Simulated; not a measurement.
# Simulated STM of Pt(110)-(1x3)-Sb surface alloy, part 2 of 4

Wanted: filled- and empty-state images of Pt(110)-(1x3)-Sb surface alloy.

Plane-wave DFT, PBE-D3(BJ), built-in PAW (the session's first sound run).

So far, work function, upper face (eV): step 2 (relaxing the slab) 4.69.

## Step 3: Band densities for the images

This step: plane-wave DFT, PBE-D3(BJ), built-in PAW; Tersoff-Hamann images.

In the Tersoff-Hamann model the current follows the density of the states between the Fermi level and the bias, at the tip's place. That density is a faint tail, so the mesh is dense, empty bands are added and converged tightly, and narrow windows give the spectrum.

input.yaml

```yaml
crystal:
  lattice:
    - [11.76, 0.0, 0.0]
    - [0.0, 2.7718585823, 0.0]
    - [0.0, 0.0, 22.8917171645]
  atoms:
    - { symbol: Pt, position: [1.7e-09, 0.0, 0.3713133418] }
    - { symbol: Pt, position: [0.3333333317, 0.0, 0.3713133418] }
    - { symbol: Pt, position: [0.6666666667, 0.0, 0.3713133418] }
    - { symbol: Pt, position: [0.1666666667, 0.5, 0.4318561696] }
    - { symbol: Pt, position: [0.5000000017, 0.5, 0.4318561696] }
    - { symbol: Pt, position: [0.8333333317, 0.5, 0.4318561696] }
    - { symbol: Pt, position: [-0.001735702, 0.0, 0.4919512235] }
    - { symbol: Pt, position: [0.3350690354, 0.0, 0.4919512235] }
    - { symbol: Pt, position: [0.6666666667, 0.0, 0.494166192] }
    - { symbol: Pt, position: [0.1666666667, 0.5, 0.5575542028] }
    - { symbol: Pt, position: [0.5097161674, 0.5, 0.5617050003] }
    - { symbol: Pt, position: [0.8236171659, 0.5, 0.5617050003] }
    - { symbol: Pt, position: [-0.0024796387, 0.0, 0.6088838456] }
    - { symbol: Pt, position: [0.335812972, 0.0, 0.6088838456] }
    - { symbol: Sb, position: [0.6666666667, 0.0, 0.6263945343] }
kpoints:
  mp_grid: { grid: [6, 22, 1] }
hamiltonian:
  xc: pbe
  dispersion: d3bj
scf:
  occupations: { method: fermi_dirac, width: 0.05 }
  convergence: { dr2_threshold: 1.0e-09 }
  n_extra_bands: 30
efield:
  axis: 3
  dipole_correction: true
  ramp_position: 0.97
  ramp_width: 0.06
output:
  band_densities:
    - { e_range: [-0.3, 0] }
    - { e_range: [-1.0, 0] }
    - { e_range: [-2.0, 0] }
    - { e_range: [0, 0.3] }
    - { e_range: [0, 1.0] }
    - { e_range: [0, 2.0] }
    - { e_range: [-2.0, -1.8] }
    - { e_range: [-1.8, -1.6] }
    - { e_range: [-1.6, -1.4] }
    - { e_range: [-1.4, -1.2] }
    - { e_range: [-1.2, -1.0] }
    - { e_range: [-1.0, -0.8] }
    - { e_range: [-0.8, -0.6] }
    - { e_range: [-0.6, -0.4] }
    - { e_range: [-0.4, -0.2] }
    - { e_range: [-0.2, 0.0] }
    - { e_range: [0.0, 0.2] }
    - { e_range: [0.2, 0.4] }
    - { e_range: [0.4, 0.6] }
    - { e_range: [0.6, 0.8] }
    - { e_range: [0.8, 1.0] }
    - { e_range: [1.0, 1.2] }
    - { e_range: [1.2, 1.4] }
    - { e_range: [1.4, 1.6] }
    - { e_range: [1.6, 1.8] }
    - { e_range: [1.8, 2.0] }
  band_residual_tolerance: 0.0001
  dos: { projected: true, e_range: [-5, 4] }
  write_potential: true
  write_density: true
  volumetric_format: npy
```

Started as:

```sh
dft run input.yaml --threads 4 --pin off --max-ram 12288MiB --backend cpu --events-out ev --progress --plain --runs-dir out
```

Numbers of over 12 decimals in the logs are rounded to 6 here.

Output:

```text
[...]
Crystal: 15 atoms, lattice volume = 746.203 Å³
Basis set: ecut = 420 eV, 14631 PW (Γ)
Bands: 164, of which v1, the nominal top of the filled ones, is band 134 counted from 1 (133 counted from 0)
Symmetry: 4 space group operations
[...]
k-points: 48 of 132
[...]
SCF iter   1: F=—  HF=-181808.452188 eV  |F-HF|=—  |Δ(HF+E_count)|=         —  Δρ=9.80e-3  dr2=6.45e0  ethr=1.77e-3  p=0.064 e·Å  D=1.54e-2 V/Å  ΔV_dip=-0.35 eV  dr2_dipole=1.72e0  V_vac-E_F(+/−)=4.60/4.96 eV  ⟨swp⟩=7.9  Hψ=33376  notcnv=0  defer=501
[...]
SCF iter  15: F=-181808.315286 eV  HF=-181808.315286 eV  |F-HF|=3.20e-10  |Δ(HF+E_count)|=   2.74e-9  Δρ=1.14e-7  dr2=3.20e-10  ethr=1.00e-12  p=0.104 e·Å  D=2.51e-2 V/Å  ΔV_dip=-0.58 eV  dr2_dipole=7.33e-13  V_vac-E_F(+/−)=4.68/5.26 eV  ⟨swp⟩=20.7  Hψ=31788  notcnv=0
SCF 1 converged in 15 iterations: F = -181808.315286 eV  dr2 = 3.20e-10
[...]
WARN: The output density's exchange-correlation potential varies sharply where the density is thin. Do not read a vacuum level from v_tot or v_xc, or from such a field of the output density. On a cell that repeats whose density bears no net charge and no dipole along the vacuum's axis use v_es (v_loc + v_h of the components); under efield.dipole_correction with no amplitude use v_es + v_field, which holds any externa [...]
SCF converged after 15 iterations
Free energy (F): -181808.315286 eV
[...]
Internal energy: -181808.092619 eV  (E = F + TS)
E sigma→0 (E₀):  -181808.203952 eV
Entropy (-TS):   -0.222666 eV (-14.844 meV/atom)
Fermi energy:    3.594932 eV
Dipole field:    D = 0.025144 V/Å  (p = 0.103687 e·Å, saw-weighted, corrected)
Work function:   Φ+ = 4.6804 eV   Φ− = 5.2560 eV
[...]
--- Band table (eV; the first three rows and the last of 48) ---
  k-point 0: bands = [... 130 lower, 3.3008, 3.3720, 3.4172, 3.5210, 3.5294, 3.5667, 3.5902, 3.6230, ... 26 higher]
  k-point 1: bands = [... 130 lower, 3.1917, 3.2873, 3.4137, 3.4613, 3.5443, 3.5844, 3.6051, 3.7177, ... 26 higher]
  k-point 2: bands = [... 130 lower, 3.1047, 3.3384, 3.3570, 3.4429, 3.4777, 3.4917, 3.6009, 3.6141, ... 26 higher]
  k-point 47: bands = [... 130 lower, 3.7855, 3.8976, 3.9005, 4.3915, 4.9214, 5.1150, 5.6319, 5.6840, ... 26 higher]
--- Band densities, each state counted as filled ---
  window                                       electrons  max residual (eV)  cut levels
  e_range: [-0.3, 0]                            7.712121             3.8e-6           0
  e_range: [-1, 0]                             24.136364             3.8e-6           0
  e_range: [-2, 0]                             47.984848             3.8e-6           0
  e_range: [0, 0.3]                             6.954545             2.7e-5           0
  e_range: [0, 1]                              11.651515             4.7e-5           0
  e_range: [0, 2]                              16.393939             4.7e-5           0
  e_range: [-2, -1.8]                           4.893939             1.9e-6           0
  e_range: [-1.8, -1.6]                         4.348485             2.3e-6           0
  e_range: [-1.6, -1.4]                         5.227273             2.2e-6           0
  e_range: [-1.4, -1.2]                         4.378788             2.1e-6           0
  e_range: [-1.2, -1]                           5.000000             2.2e-6           0
  e_range: [-1, -0.8]                           4.045455             2.1e-6           0
  e_range: [-0.8, -0.6]                         5.196970             2.2e-6           0
  e_range: [-0.6, -0.4]                         4.439394             2.1e-6           0
  e_range: [-0.4, -0.2]                         4.893939             2.1e-6           0
  e_range: [-0.2, 0]                            5.560606             3.8e-6           0
  e_range: [0, 0.2]                             5.196970             1.8e-5           0
  e_range: [0.2, 0.4]                           2.757576             2.7e-5           0
  e_range: [0.4, 0.6]                           1.287879             4.2e-5           0
  e_range: [0.6, 0.8]                           1.409091             4.7e-5           0
  e_range: [0.8, 1]                             1.000000             4.3e-5           0
  e_range: [1, 1.2]                             1.060606             2.7e-5           0
  e_range: [1.2, 1.4]                           0.833333             3.4e-5           0
  e_range: [1.4, 1.6]                           1.015152             2.5e-5           0
  e_range: [1.6, 1.8]                           0.984848             4.4e-5           0
  e_range: [1.8, 2]                             0.848485             4.6e-5           0
```

The job ended after 4.6 min (4 threads of Arm Neoverse V2, shared host; peak memory 6.4 GiB; 18 min of CPU time).

In the SCF lines HF is the Harris–Foulkes energy and dr2 the Hartree energy of the density residual, in eV; the loop may stop once dr2 is under the threshold and the program's other checks hold. Hψ counts applications of the Hamiltonian.

This step gave:

```
energy at zero smearing        : -181808.2040 eV
work function, upper face      : 4.680 eV
dipole along the normal        : 0.1037 e·Å
decay constant at -0.3 V       : 1.150 Å⁻¹
decay constant at -1 V         : 1.192 Å⁻¹
decay constant at -2 V         : 1.249 Å⁻¹
decay constant at +0.3 V       : 1.173 Å⁻¹
decay constant at +1 V         : 1.141 Å⁻¹
decay constant at +2 V         : 1.019 Å⁻¹
step between the vacuum levels : -0.5756 eV
```

Tip height over the top atom over a1 and a2. Constant current at the density 6.114e-05 e/Å^3, sample bias +2 V.

Ten even steps from '0' (3.83 Å) to '9' (4.24 Å):
```
332100123332124689997531123
332100123332124689997531123
332100123332123689997531123
332100123332123689997521123
322000123322113689987521123
322000122322113579987421123
321000022322113579987421123
321000022321113578986421123
321000012321113578986421122
321000012321113578986421122
321000012321113578986421122
321000022321113578986421123
321000022322113579987421123
322000122322113579987421123
322000123322113689987521123
332100123332123689997521123
332100123332123689997531123
332100123332124689997531123
332100123332124689997531123
332100123332124689997531123
```
Columns: a1 from 0 to 0.975; rows upwards: a2 from 0 to 0.95.

Tip height over the top atom over a1 and a2. Constant current at the density 6.506e-06 e/Å^3, sample bias -0.3 V.

Values in Å, 12 rows by 16 columns, each cell a mean:
```
4.11 4.02 3.91 3.92 4.04 4.11 4.10 4.00 3.92 3.93 3.97 3.96 3.91 3.94 4.04 4.11
4.11 4.02 3.91 3.92 4.04 4.11 4.09 4.00 3.92 3.92 3.97 3.95 3.91 3.94 4.03 4.11
4.10 4.02 3.91 3.92 4.03 4.11 4.09 3.99 3.91 3.92 3.96 3.95 3.91 3.93 4.03 4.10
4.10 4.01 3.90 3.91 4.03 4.10 4.08 3.99 3.91 3.92 3.96 3.95 3.91 3.93 4.03 4.10
4.09 4.01 3.90 3.91 4.03 4.10 4.08 3.99 3.91 3.92 3.96 3.95 3.90 3.93 4.02 4.10
4.09 4.01 3.90 3.91 4.02 4.10 4.08 3.98 3.91 3.92 3.95 3.94 3.90 3.93 4.02 4.09
4.09 4.01 3.90 3.91 4.02 4.10 4.08 3.99 3.91 3.92 3.96 3.95 3.90 3.93 4.02 4.10
4.10 4.01 3.90 3.91 4.03 4.10 4.08 3.99 3.91 3.92 3.96 3.95 3.91 3.93 4.02 4.10
4.10 4.01 3.91 3.92 4.03 4.10 4.09 3.99 3.91 3.92 3.96 3.95 3.91 3.93 4.03 4.10
4.10 4.02 3.91 3.92 4.04 4.11 4.09 3.99 3.92 3.92 3.96 3.95 3.91 3.94 4.03 4.11
4.11 4.02 3.91 3.92 4.04 4.11 4.09 4.00 3.92 3.93 3.97 3.96 3.91 3.94 4.03 4.11
4.11 4.02 3.91 3.92 4.04 4.11 4.10 4.00 3.92 3.93 3.97 3.96 3.92 3.94 4.04 4.11
```
Columns: a1 from 0 to 0.975; rows upwards: a2 from 0 to 0.95.

Tip height over the top atom over a1 and a2. Constant current at the density 3.927e-04 e/Å^3, sample bias -1 V.

Ten even steps from '0' (1.99 Å) to '9' (2.77 Å):
```
876422467887644689997545688
876412467887644689997545678
875311467887644689997545678
775311357887544689987545678
775311357777544679987534677
765301356776543579986434677
765200356776533578986434677
764200256776533578886434567
764200256776533578886434567
764200246776433578886434567
764200256776533578886434567
764200256776533578886434567
765200356776533578986434677
765301356776543579986434677
775311357777544679987534677
775311357887544689987545678
875311467887644689997545678
876412467887644689997545678
876422467887644689997545688
876422467887644689997545788
```
Columns: a1 from 0 to 0.975; rows upwards: a2 from 0 to 0.95.

Tip height over the top atom over a1 and a2. Constant current at the density 1.815e-05 e/Å^3, sample bias -2 V.

Values in Å, 12 rows by 16 columns, each cell a mean:
```
3.96 3.87 3.76 3.77 3.89 3.96 3.97 3.93 3.99 4.15 4.25 4.23 4.10 3.95 3.94 3.97
3.96 3.87 3.76 3.77 3.89 3.96 3.96 3.93 3.99 4.14 4.24 4.22 4.09 3.95 3.94 3.97
3.95 3.86 3.76 3.77 3.88 3.96 3.96 3.93 3.98 4.13 4.23 4.21 4.09 3.94 3.93 3.97
3.95 3.86 3.75 3.76 3.88 3.95 3.96 3.92 3.97 4.12 4.22 4.20 4.07 3.93 3.93 3.96
3.95 3.86 3.75 3.76 3.87 3.95 3.95 3.92 3.96 4.11 4.21 4.19 4.07 3.93 3.93 3.96
3.94 3.86 3.75 3.76 3.87 3.95 3.95 3.91 3.96 4.11 4.21 4.19 4.06 3.93 3.92 3.96
3.95 3.86 3.75 3.76 3.87 3.95 3.95 3.91 3.96 4.11 4.21 4.19 4.06 3.93 3.92 3.96
3.95 3.86 3.75 3.76 3.88 3.95 3.95 3.92 3.97 4.12 4.22 4.20 4.07 3.93 3.93 3.96
3.95 3.86 3.76 3.77 3.88 3.96 3.96 3.92 3.98 4.13 4.23 4.21 4.08 3.94 3.93 3.97
3.96 3.87 3.76 3.77 3.88 3.96 3.96 3.93 3.99 4.14 4.24 4.22 4.09 3.95 3.94 3.97
3.96 3.87 3.76 3.77 3.89 3.96 3.97 3.93 3.99 4.15 4.25 4.22 4.10 3.95 3.94 3.97
3.96 3.87 3.77 3.78 3.89 3.96 3.97 3.93 3.99 4.15 4.25 4.23 4.10 3.96 3.94 3.97
```
Columns: a1 from 0 to 0.975; rows upwards: a2 from 0 to 0.95.

Density over a1 and a2. Constant height 4 Å over the top atom, sample bias -0.3 V.

Ten even steps from '_' (5.04 × 1e-6 e/Å³) to '@' (8.78 × 1e-6 e/Å³):
```
@@%%++::____::++%%@@@@##==..____..::::::..__..::++%%@@
@@%%++::____::++%%@@@@##==..____..::::::..__..::++%%@@
@@##==::____::++%%@@@@##==..____..::::::..__..::++%%@@
@@##==..____::++%%@@@@**==..____..::::::..____::++%%@@
@@##==..____::++##@@%%**==..____..::::::..____::++##@@
@@##==..____::==##@@%%**--..____..::::..______::++##@@
%%##==..____::==##@@%%**--..____..::::..______::++##@@
%%##==..____..==##%%%%**--..____..::::..______::++##%%
%%##==..____..==##%%%%**--..____..::::..______::==##%%
%%##==..____..==##%%%%**--..____..::::..______::==##%%
%%##==..____..==##%%%%**--..____..::::..______::==##%%
%%##==..____..==##%%%%**--..____..::::..______::++##%%
%%##==..____::==##@@%%**--..____..::::..______::++##@@
@@##==..____::==##@@%%**--..____..::::..______::++##@@
@@##==..____::++##@@%%**==..____..::::::..____::++##@@
@@##==..____::++%%@@@@**==..____..::::::..____::++%%@@
@@##==::____::++%%@@@@##==..____..::::::..__..::++%%@@
@@%%++::____::++%%@@@@##==..____..::::::..__..::++%%@@
@@%%++::____::++%%@@@@##==..____..::::::..__..::++%%@@
@@%%++::____::++%%@@@@##==..____..::::::..__..::++%%@@
```
Columns: a1 from 0 to 0.975; rows upwards: a2 from 0 to 0.95.

Local density of states 4 A over the top atom against energy, zero at the Fermi level; values in e/(Å³ eV):

| energy (eV) | mean over the cell | over Sb (atom 15) | over Pt (atom 13) |
| --- | --- | --- | --- |
| -1.90 | 3.5e-6 | 8.3e-6 | 4.0e-6 |
| -1.70 | 5.2e-6 | 1.8e-5 | 2.6e-6 |
| -1.50 | 7.4e-6 | 2.2e-5 | 4.6e-6 |
| -1.30 | 6.9e-6 | 2.5e-5 | 2.9e-6 |
| -1.10 | 1.1e-5 | 3.2e-5 | 7.7e-6 |
| -0.90 | 4.6e-6 | 1.1e-5 | 4.2e-6 |
| -0.70 | 6.9e-6 | 1.5e-5 | 4.3e-6 |
| -0.50 | 6.5e-6 | 1.1e-5 | 5.7e-6 |
| -0.30 | 1.3e-5 | 2.6e-5 | 1.0e-5 |
| -0.10 | 2.6e-5 | 1.8e-5 | 3.9e-5 |
| 0.10 | 2.8e-5 | 4.2e-5 | 3.7e-5 |
| 0.30 | 1.9e-5 | 3.6e-5 | 1.9e-5 |
| 0.50 | 1.7e-5 | 4.0e-5 | 1.4e-5 |
| 0.70 | 1.9e-5 | 4.9e-5 | 1.2e-5 |
| 0.90 | 2.1e-5 | 6.0e-5 | 9.8e-6 |
| 1.10 | 1.4e-5 | 3.5e-5 | 8.6e-6 |
| 1.30 | 1.8e-5 | 4.9e-5 | 9.4e-6 |
| 1.50 | 2.7e-5 | 6.6e-5 | 1.6e-5 |
| 1.70 | 5.3e-5 | 8.7e-5 | 4.7e-5 |
| 1.90 | 8.8e-5 | 6.0e-5 | 1.2e-4 |

States from 0 to 1 eV. The planar mean of the window's density by height over the top atom:

| height over the top atom (Å) | planar mean of the window's density (e/Å³) |
| --- | --- |
| 1.50 | 0.00499 |
| 1.75 | 0.00301 |
| 2.00 | 0.00178 |
| 2.25 | 0.00104 |
| 2.50 | 6.1e-4 |
| 2.75 | 3.5e-4 |
| 3.00 | 2.0e-4 |
| 3.25 | 1.2e-4 |
| 3.50 | 6.6e-5 |
| 3.75 | 3.7e-5 |
| 4.00 | 2.1e-5 |
| 4.25 | 1.2e-5 |
| 4.50 | 6.7e-6 |
| 4.75 | 3.7e-6 |
| 5.00 | 2.1e-6 |
| 5.25 | 1.2e-6 |
| 5.50 | 6.7e-7 |
| 5.75 | 3.8e-7 |
| 6.00 | 2.1e-7 |
| 6.25 | 1.2e-7 |
| 6.50 | 6.8e-8 |
| 6.75 | 3.8e-8 |
| 7.00 | 2.2e-8 |

Projected DOS per atom over height of the atomic layer and energy from the Fermi level. Layers: Pt3 Pt3 Pt3 Pt3 SbPt2 from below.

Ten even steps from '0' (0.15 states/eV) to '9' (2.40 states/eV), each cell a mean:
```
00000
00000
00000
00000
00001
00000
00000
00001
11112
87745
97544
96456
85554
95665
94556
74454
65454
87866
66564
57464
47564
14463
```
Columns: height of the atomic layer (Å) from 8.5 to 14.1 (not evenly spaced); rows upwards: energy from the Fermi level (eV) from -4.97 to 3.92.

Band density in the ca plane at fractional y = 0.000, with atoms of Pt and Sb within 0.2 Å of it.

Ten steps, logarithmic in the rise over the least value, from '0' (0.00 Å⁻³) to '9' (0.27 Å⁻³), each cell a mean:
```
01347899972479998616888875310000000000000000
01235688631146876312577543210000000000000000
00112343211112332111123321100000000000000000
00001111112211111122111110000000000000000000
00011221111111111112111110000000000000000000
00123454310113332111111221100000000000000000
00235788752146776410111122110000000000000000
01247999973268888631112312210000000000000000
01247889973268887521111212210000000000000000
00134677631135665210111222100000000000000000
00012333111111221111111111000000000000000000
00001111112211000122110000000000000000000000
00011221112211111112111111000000000000000000
00123565311114554201245432110000000000000000
01246799751257987414688654210000000000000000
01357999973489999616998875310000000000000000
01357899973479998515888875310000000000000000
01235678631146775201467543210000000000000000
00112343211211332111123221100000000000000000
00011111112221111122111110000000000000000000
00011222112221111122111111000000000000000000
00123455411113543111244432100000000000000000
01246789851357986413688654210000000000000000
01357999973489999616998975310000000000000000
```
Columns run along c (16.0 Å, from fractional 0.27 to 0.97 of the cell), rows up along a (11.8 Å). Atoms in or near the plane, at fractional coordinates: Pt at (0.37, 0.00), Pt at (0.37, 0.33), Pt at (0.37, 0.67), Pt at (0.49, 0.00), Pt at (0.49, 0.34), Pt at (0.49, 0.67), Pt at (0.61, 0.00), Pt at (0.61, 0.34), Sb at (0.63, 0.67).

Band density in the ca plane at fractional y = 0.000, with atoms of Pt and Sb within 0.2 Å of it.

Values in units of 1e-1 Å⁻³, 13 rows by 16 columns, each cell a mean:
```
0.1 1.2 5.2 1.8 1.2 3.5 0.5 3.8 4.1 0.4 0.0 0.0 0.0 0.0 0.0 0.0
0.0 0.2 0.4 0.1 0.1 0.3 0.1 0.2 0.4 0.1 0.0 0.0 0.0 0.0 0.0 0.0
0.0 0.2 0.3 0.1 0.1 0.1 0.1 0.1 0.1 0.0 0.0 0.0 0.0 0.0 0.0 0.0
0.1 1.5 5.2 1.9 0.7 2.4 0.5 0.1 0.1 0.1 0.0 0.0 0.0 0.0 0.0 0.0
0.1 2.5 8.6 3.8 1.6 4.0 1.2 0.1 0.2 0.2 0.0 0.0 0.0 0.0 0.0 0.0
0.0 0.5 1.3 0.3 0.2 0.7 0.1 0.1 0.1 0.1 0.0 0.0 0.0 0.0 0.0 0.0
0.0 0.1 0.1 0.1 0.1 0.1 0.1 0.1 0.1 0.1 0.0 0.0 0.0 0.0 0.0 0.0
0.0 0.6 2.3 0.6 0.4 1.8 0.2 1.5 2.0 0.3 0.0 0.0 0.0 0.0 0.0 0.0
0.1 1.7 7.1 2.7 1.9 4.6 0.8 5.6 5.1 0.5 0.0 0.0 0.0 0.0 0.0 0.0
0.0 0.8 3.0 0.8 0.5 1.9 0.2 1.8 2.1 0.2 0.0 0.0 0.0 0.0 0.0 0.0
0.0 0.1 0.1 0.1 0.2 0.1 0.2 0.1 0.1 0.0 0.0 0.0 0.0 0.0 0.0 0.0
0.0 0.3 0.8 0.2 0.2 0.5 0.1 0.3 0.6 0.1 0.0 0.0 0.0 0.0 0.0 0.0
0.1 1.5 6.3 2.2 1.5 4.1 0.7 4.7 4.2 0.4 0.0 0.0 0.0 0.0 0.0 0.0
```
Columns run along c (16.0 Å, from fractional 0.27 to 0.97 of the cell), rows up along a (11.8 Å). Atoms in or near the plane, at fractional coordinates: Pt at (0.37, 0.00), Pt at (0.37, 0.33), Pt at (0.37, 0.67), Pt at (0.49, 0.00), Pt at (0.49, 0.34), Pt at (0.49, 0.67), Pt at (0.61, 0.00), Pt at (0.61, 0.34), Sb at (0.63, 0.67).

Band density in the ca plane at fractional y = 0.000, with atoms of Pt and Sb within 0.2 Å of it.

Ten steps, logarithmic in the rise over the least value, from '0' (0.0 Å⁻³) to '9' (1.6 Å⁻³), each cell a mean:
```
00246899974368987436999874210000000000000000
00135678741146775314677753100000000000000000
00012343211223332111234332100000000000000000
00001111122221111222211111000000000000000000
00011222112221111222211111000000000000000000
00123455421124543211111222110000000000000000
00235789862146886421111233310000000000000000
01247999974268888632112324321000000000000000
01247899974257887531112234321000000000000000
00135678642135775321111233210000000000000000
00012344311122332222211111100000000000000000
00001111122221111222211110000000000000000000
00011222112222111222222211000000000000000000
00123455421124554212455542100000000000000000
00135789852257886325888864210000000000000000
01247999974368987436999974210000000000000000
00246899974368987426899874210000000000000000
00135678641146765213677653100000000000000000
00012343211122332211233321100000000000000000
00001111122321112232211110000000000000000000
00011222112221112222112211000000000000000000
00123455421124543211344432100000000000000000
00135789852257886314788863200000000000000000
01247999974368987436999974210000000000000000
```
Columns run along c (16.0 Å, from fractional 0.27 to 0.97 of the cell), rows up along a (11.8 Å). Atoms in or near the plane, at fractional coordinates: Pt at (0.37, 0.00), Pt at (0.37, 0.33), Pt at (0.37, 0.67), Pt at (0.49, 0.00), Pt at (0.49, 0.34), Pt at (0.49, 0.67), Pt at (0.61, 0.00), Pt at (0.61, 0.34), Sb at (0.63, 0.67).

By hand: a state at energy E under a flat barrier decays with κ = 0.512 √(barrier in eV) Å⁻¹. For the window at +0.3 V the mean barrier is 4.68 − (+0.15) = 4.53 eV, so κ = 1.09 Å⁻¹ for states at the zone centre; the fit gives 1.17 Å⁻¹. It is larger, as for states with momentum along the surface, which decay faster.

Over the biases and setpoints the corrugation runs from 0.25 to 0.94 Å.

(Part 2 of 4 ends here.)

[Logs are printed without paths, hosts, clocks, repeated set-up lines and the standing remarks that a program may print on its own settings, such as how far it seeks lower states.]

[Hosts, paths, dates, database ids (printed as entryN), source tags and the programs' standing remarks are cut or masked in the printed files.]
